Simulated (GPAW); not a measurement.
# Screening of a field by a 9-layer slab of Al(110)

Aim: the dipole that a field along the normal induces in a 9-layer slab of Al(110).

Program: GPAW 26.7.0. Level of theory: GPAW, PAW setups; slab in vacuum, relaxation, in the first sound run; inputs show where later runs differ. Results are calculated unless marked as measured.

This is a report of a sequence of runs, with most program output left out.

## (1) The starting structure

The cell holds 9 atoms: 9 Al. Its edges and angles: a = 4.050 Å, b = 2.864 Å, c = 27.455 Å, α = 90.0°, β = 90.0°, γ = 90.0°. Vacuum lies along c.

## (2) Relaxing the atoms

The atoms are relaxed first, since the surface dipole, and with it the work function, follows the positions of the outer layers. The lowest 4 atoms are held at bulk positions and keep their forces.

File run.py:

```python
import json
import numpy as np
from ase import Atoms
from ase.constraints import FixAtoms
from ase.optimize import BFGS
from gpaw import GPAW, PW

slab = Atoms(
    ['Al', 'Al', 'Al', 'Al', 'Al', 'Al', 'Al', 'Al', 'Al'],
    positions=[
        [0.00000, 0.00000, 8.00000],
        [2.02500, 1.43189, 9.43189],
        [0.00000, 0.00000, 10.86378],
        [2.02500, 1.43189, 12.29567],
        [0.00000, 0.00000, 13.72756],
        [2.02500, 1.43189, 15.15946],
        [0.00000, 0.00000, 16.59135],
        [2.02500, 1.43189, 18.02324],
        [0.00000, 0.00000, 19.45513]],
    cell=[[4.05, 0.0, 0.0], [0.0, 2.86378, 0.0], [0.0, 0.0, 27.45513]],
    pbc=[True, True, False])

slab.calc = GPAW(mode=PW(400), xc='PBE', kpts={'size': (8, 11, 1), 'gamma': True},
                 occupations={'name': 'fermi-dirac', 'width': 0.1}, nbands='200%',
                 convergence={'density': 1e-05}, maxiter=200,
                 poissonsolver={'dipolelayer': 'xy'},
                 symmetry={'tolerance': 1e-3, 'extra_ids': [1, 1, 1, 1, 0, 0, 0, 0, 0]}, txt='slab.txt')
result = {}
slab.set_constraint(FixAtoms([0, 1, 2, 3]))
path = []
opt = BFGS(slab, maxstep=0.2)
opt.attach(lambda: path.append((slab.get_potential_energy(), slab.positions.tolist(), slab.get_forces().tolist())))
result['relaxed'] = bool(opt.run(fmax=0.03, steps=40))
result['path'] = path
energy = slab.get_potential_energy()
fermi = slab.calc.get_fermi_level()
v = slab.calc.get_electrostatic_potential().mean((0, 1)) - fermi
n = slab.calc.get_pseudo_density().mean((0, 1))
L = slab.cell[2, 2]
z = np.arange(len(v)) * L / len(v)
low, high = slab.positions[:, 2].min(), slab.positions[:, 2].max()
below, above = np.interp([low - 5.8, high + 5.8], z, v)
slopes = [np.interp(x, z, np.gradient(v, z)) for x in (low - 5.8, high + 5.8)]
eps = np.array([[slab.calc.get_eigenvalues(k, s) for k in range(len(slab.calc.get_ibz_k_points()))]
                for s in range(slab.calc.get_number_of_spins())]) - fermi
top, bottom = eps[eps < 0].max(), eps[eps > 0].min()
dipole = slab.get_dipole_moment()[2]
print(f'energy {energy:.4f} eV, Fermi level {fermi:.4f} eV, dipole {dipole:.5f} e A')
print(f'potential 5.8 A off the faces, from the Fermi level: lower {below:.4f} eV, upper {above:.4f} eV')
print(f'slope of the potential there: lower {slopes[0]:.5f}, upper {slopes[1]:.5f} eV/A')
print(f'nearest levels on the mesh: {top:.4f} and {bottom:.4f} eV')
print('magnetic moment', round(slab.get_magnetic_moment(), 3))
result.update(energy=energy, fermi=fermi, dipole=dipole, below=below, above=above, slopes=slopes, edges=[top, bottom],
              z=z.tolist(), v=v.tolist(), n=n.tolist(), positions=slab.positions.tolist(),
              forces=slab.get_forces(apply_constraint=False).tolist(), moments=slab.get_magnetic_moments().tolist())
json.dump(result, open('result.json', 'w'))
```

Command:

```console
$ OMP_NUM_THREADS=1 OPENBLAS_NUM_THREADS=1 python run.py
```

It took 4.6 min on 1 thread of AMD EPYC 7R13 (Zen 3), shared host; peak memory 0.31 GiB.

Step by step:

```
step  energy less that of the first step (eV)  largest force (eV/Å)
   1                                   0.0000                0.1890
   2                                  -0.0011                0.1801
   3                                  -0.0121                0.0396
   4                                  -0.0122                0.0351
   5                                  -0.0122                0.0307
   6                                  -0.0124                0.0124
```

The atoms that moved most (Å):

```
atom     dx     dy      dz  length
 Al9  0.000  0.000  -0.053   0.053
 Al6  0.000  0.000   0.046   0.046
 Al8  0.000  0.000   0.042   0.042
 Al7  0.000  0.000   0.006   0.006
 Al5  0.000  0.000   0.006   0.006
```

The relaxed structure:

```xyz
9
Lattice="4.0500 0.0000 0.0000 0.0000 2.8638 0.0000 0.0000 0.0000 27.4551" Properties=species:S:1:pos:R:3
Al    0.0000    0.0000    8.0000
Al    2.0250    1.4319    9.4319
Al    0.0000    0.0000   10.8638
Al    2.0250    1.4319   12.2957
Al    0.0000    0.0000   13.7334
Al    2.0250    1.4319   15.2050
Al    0.0000    0.0000   16.5973
Al    2.0250    1.4319   18.0654
Al    0.0000    0.0000   19.4023
```

Numbers from this step:

```
dipole along the normal                    : 2.97e-4 e·Å
levels nearest the Fermi level on the mesh : -0.009431, 0.008987 eV from the Fermi level
upper work function                        : 4.150 eV
lower work function                        : 4.155 eV
```

The electrostatic potential energy of an electron (without an applied field's), less the Fermi level, planar mean oscillates, so the rows of the table below give means over windows of 1.39 Å about each position, cut where the curve ends. Its maxima inside the range that stand out by 2 % of the span (Å: eV): 8.7: -4.98, 10.2: -5.04, 11.6: -4.99, 13.0: -4.98, 14.5: -4.65, 15.9: -5.38, 17.4: -4.70, 18.8: -5.93. Its minima: 8.0: -8.92, 9.4: -9.33, 10.8: -9.34, 12.3: -9.31, 13.7: -9.33, 15.2: -9.37, 16.6: -9.35, 18.1: -9.41, 19.3: -9.05.

Table of electrostatic potential energy of an electron (without an applied field's), less the Fermi level, planar mean by z; means over each step:

z (Å), electrostatic potential energy of an electron (without an applied field's), less the Fermi level, planar mean (eV) and a bar from the least value:
```
     0.69       4.15 ##############################
     2.08       4.15 ##############################
     3.48       4.15 ##############################
     4.87       4.13 ##############################
     6.26       3.43 ############################
     7.65      -4.56 ########
     9.04      -7.04 ##
    10.43      -7.06 #
    11.82      -7.04 ##
    13.21      -7.00 ##
    14.60      -6.76 ##
    15.99      -7.30 #
    17.38      -6.77 ##
    18.77      -7.64 
    20.16      -1.49 ################
    21.55       3.87 #############################
    22.94       4.14 ##############################
    24.33       4.15 ##############################
    25.72       4.15 ##############################
    27.11       4.15 ##############################
```

The pseudo valence density, planar mean oscillates, so the rows of the table below give means over windows of 1 Å about each position, cut where the curve ends. Its maxima inside the range that stand out by 2 % of the span (Å: e/Å³): 7.7: 0.121, 8.8: 0.200, 10.1: 0.201, 11.6: 0.203, 13.1: 0.201, 14.6: 0.198, 15.9: 0.206, 17.4: 0.199, 18.7: 0.210, 19.7: 0.127. Its minima: 7.9: 0.113, 9.4: 0.149, 10.9: 0.151, 12.2: 0.150, 13.7: 0.144, 15.2: 0.149, 16.5: 0.152, 18.0: 0.154, 19.5: 0.120.

Table of pseudo valence density, planar mean by z; means over each step:

```
z (Å)  pseudo valence density, planar mean (e/Å³)
    3                                      7.5e-6
    4                                      8.4e-5
    5                                      9.9e-4
    6                                      0.0106
    7                                      0.0687
    8                                       0.137
    9                                       0.182
   10                                       0.187
   11                                       0.174
   12                                       0.178
   13                                       0.189
   14                                       0.173
   15                                       0.174
   16                                       0.191
   17                                       0.180
   18                                       0.177
   19                                       0.176
   20                                       0.103
   21                                      0.0252
   22                                     0.00259
   23                                      2.3e-4
   24                                      2.0e-5
```

The relaxation lowered the energy of the cell by 0.0124 eV (energies extrapolated to zero smearing; the optimiser's log prints free energies). The largest force left on a free atom is 0.012 eV/Å.

## (3) Plane waves, PBE

With the geometry fixed, the planar mean of the potential gives the vacuum level on each side.

This step: GPAW, PAW setups; slab in vacuum (GPAW 26.7.0).

Changes to run.py since step 2:

```diff
@@ -3,4 +3,2 @@
 from ase import Atoms
-from ase.constraints import FixAtoms
-from ase.optimize import BFGS
 from gpaw import GPAW, PW
@@ -14,7 +12,7 @@
         [2.02500, 1.43189, 12.29567],
-        [0.00000, 0.00000, 13.72756],
-        [2.02500, 1.43189, 15.15946],
-        [0.00000, 0.00000, 16.59135],
-        [2.02500, 1.43189, 18.02324],
-        [0.00000, 0.00000, 19.45513]],
+        [0.00000, 0.00000, 13.73339],
+        [2.02500, 1.43189, 15.20504],
+        [-0.00000, 0.00000, 16.59726],
+        [2.02500, 1.43189, 18.06544],
+        [0.00000, -0.00000, 19.40233]],
     cell=[[4.05, 0.0, 0.0], [0.0, 2.86378, 0.0], [0.0, 0.0, 27.45513]],
@@ -26,10 +24,4 @@
                  poissonsolver={'dipolelayer': 'xy'},
-                 symmetry={'tolerance': 1e-3, 'extra_ids': [1, 1, 1, 1, 0, 0, 0, 0, 0]}, txt='slab.txt')
+                 symmetry={'tolerance': 1e-3}, txt='slab.txt')
 result = {}
-slab.set_constraint(FixAtoms([0, 1, 2, 3]))
-path = []
-opt = BFGS(slab, maxstep=0.2)
-opt.attach(lambda: path.append((slab.get_potential_energy(), slab.positions.tolist(), slab.get_forces().tolist())))
-result['relaxed'] = bool(opt.run(fmax=0.03, steps=40))
-result['path'] = path
 energy = slab.get_potential_energy()
```

Run time: 2.1 min. Hardware: 1 thread; peak memory 0.3 GiB.

This step gave:

```
dipole along the normal                    : 1.46e-4 e·Å
levels nearest the Fermi level on the mesh : -0.009423, 0.009035 eV from the Fermi level
upper work function                        : 4.151 eV
lower work function                        : 4.154 eV
```

The electrostatic potential energy of an electron (without an applied field's), less the Fermi level, planar mean oscillates, so the rows of the table below give means over windows of 1.39 Å about each position, cut where the curve ends. Its maxima inside the range that stand out by 2 % of the span (Å: eV): 8.7: -4.98, 10.2: -5.04, 11.6: -4.99, 13.0: -4.98, 14.5: -4.65, 15.9: -5.38, 17.4: -4.70, 18.8: -5.93. Its minima: 8.0: -8.92, 9.4: -9.33, 10.8: -9.34, 12.3: -9.31, 13.7: -9.33, 15.2: -9.37, 16.6: -9.35, 18.1: -9.41, 19.3: -9.05.

Electrostatic potential energy of an electron (without an applied field's), less the Fermi level, planar mean against z; means over each step:

```
z (Å)  electrostatic potential energy of an electron (without an applied field's), less the Fermi level, planar mean (eV)
 0.69                                                                                                                4.15
 2.08                                                                                                                4.15
 3.48                                                                                                                4.15
 4.87                                                                                                                4.13
 6.26                                                                                                                3.43
 7.65                                                                                                               -4.56
 9.04                                                                                                               -7.04
10.43                                                                                                               -7.06
11.82                                                                                                               -7.04
13.21                                                                                                               -7.00
14.60                                                                                                               -6.76
15.99                                                                                                               -7.30
17.38                                                                                                               -6.77
18.77                                                                                                               -7.64
20.16                                                                                                               -1.49
21.55                                                                                                                3.87
22.94                                                                                                                4.14
24.33                                                                                                                4.15
25.72                                                                                                                4.15
27.11                                                                                                                4.15
```

The pseudo valence density, planar mean oscillates, so the rows of the table below give means over windows of 1 Å about each position, cut where the curve ends. Its maxima inside the range that stand out by 2 % of the span (Å: e/Å³): 7.7: 0.121, 8.8: 0.200, 10.1: 0.201, 11.6: 0.203, 13.1: 0.201, 14.6: 0.198, 15.9: 0.206, 17.4: 0.199, 18.7: 0.210, 19.7: 0.127. Its minima: 7.9: 0.113, 9.4: 0.149, 10.9: 0.151, 12.2: 0.150, 13.7: 0.144, 15.2: 0.149, 16.5: 0.152, 18.0: 0.154, 19.5: 0.120.

Table of pseudo valence density, planar mean by z; means over each step:

```
z (Å)  pseudo valence density, planar mean (e/Å³)
    3                                      7.6e-6
    4                                      8.4e-5
    5                                      9.9e-4
    6                                      0.0106
    7                                      0.0687
    8                                       0.137
    9                                       0.182
   10                                       0.187
   11                                       0.174
   12                                       0.178
   13                                       0.189
   14                                       0.173
   15                                       0.174
   16                                       0.191
   17                                       0.180
   18                                       0.177
   19                                       0.176
   20                                       0.103
   21                                      0.0252
   22                                     0.00259
   23                                      2.3e-4
   24                                      2.0e-5
```

Force by atom:

```
atom  x (eV/Å)  y (eV/Å)  z (eV/Å)   size
 Al1     0.000     0.000     0.186  0.186
 Al2     0.000     0.000    -0.132  0.132
 Al3     0.000     0.000    -0.019  0.019
 Al4     0.000     0.000    -0.085  0.085
 Al5     0.000     0.000     0.012  0.012
 Al6     0.000     0.000     0.012  0.012
 Al7     0.000     0.000     0.010  0.010
 Al8     0.000     0.000     0.013  0.013
 Al9     0.000     0.000     0.002  0.002
```

The potential is flat to 1.0e-4 eV/Å where it is read, so the vacuum is wide enough.

## (4) In a field

A uniform field along the normal polarises the slab; the atoms stay fixed, so this is the electronic response alone.

Changes to run.py since step 3:

```diff
@@ -4,2 +4,3 @@
 from gpaw import GPAW, PW
+from gpaw.external import ConstantElectricField
 
@@ -24,2 +25,3 @@
                  poissonsolver={'dipolelayer': 'xy'},
+                 external=ConstantElectricField(-0.2, [0, 0, 1]),
                  symmetry={'tolerance': 1e-3}, txt='slab.txt')
```

The job ended after 82 s (1 thread; peak memory 0.4 GiB).

This step gave:

- dipole along the normal: -0.1870 e·Å
- levels nearest the Fermi level on the mesh: -0.009446, 0.009009 eV from the Fermi level
- potential below the slab, the applied field's own ramp left out: 2.694 eV from the Fermi level
- potential above the slab, the applied field's own ramp left out: 5.612 eV from the Fermi level

The electrostatic potential energy of an electron (without an applied field's), less the Fermi level, planar mean oscillates, so the rows of the table below give means over windows of 1.45 Å about each position, cut where the curve ends. Its maxima inside the range that stand out by 2 % of the span (Å: eV): 8.7: -5.99, 10.2: -5.75, 11.6: -5.41, 13.0: -5.13, 14.5: -4.50, 15.9: -4.95, 17.4: -3.97, 18.8: -4.92, 26.9: 5.61. Its minima: 8.0: -10.1, 9.4: -10.2, 10.8: -9.91, 12.3: -9.59, 13.7: -9.33, 15.2: -9.07, 16.6: -8.77, 18.1: -8.53, 19.3: -7.94.

Electrostatic potential energy of an electron (without an applied field's), less the Fermi level, planar mean against z; means over each step:

```
z (Å)  electrostatic potential energy of an electron (without an applied field's), less the Fermi level, planar mean (eV)
 0.72                                                                                                                2.88
 2.17                                                                                                                2.69
 3.62                                                                                                                2.69
 5.07                                                                                                                2.66
 6.52                                                                                                                1.38
 7.97                                                                                                               -7.10
 9.42                                                                                                               -7.89
10.87                                                                                                               -7.62
12.32                                                                                                               -7.32
13.77                                                                                                               -6.95
15.22                                                                                                               -6.78
16.67                                                                                                               -6.45
18.12                                                                                                               -6.40
19.57                                                                                                               -4.43
21.02                                                                                                                4.55
22.47                                                                                                                5.57
23.92                                                                                                                5.61
25.37                                                                                                                5.61
26.82                                                                                                                5.50
```

Force by atom:

```
atom  x (eV/Å)  y (eV/Å)  z (eV/Å)   size
 Al1     0.000     0.000     0.185  0.185
 Al2     0.000     0.000    -0.133  0.133
 Al3     0.000     0.000    -0.019  0.019
 Al4     0.000     0.000    -0.084  0.084
 Al5     0.000     0.000     0.012  0.012
 Al6     0.000     0.000     0.013  0.013
 Al7     0.000     0.000     0.011  0.011
 Al8     0.000     0.000     0.011  0.011
 Al9     0.000     0.000     0.004  0.004
```

The dipole is now -0.187 e Å, against 1.5e-4 in the run without a field.

(Part 1 of 2 ends here.)

[Logs are printed without paths, hosts, clocks, repeated set-up lines and the standing remarks that a program may print on its own settings, such as how far it seeks lower states.]

[Hosts, paths, dates, database ids (printed as entryN), source tags and the programs' standing remarks are cut or masked in the printed files.]
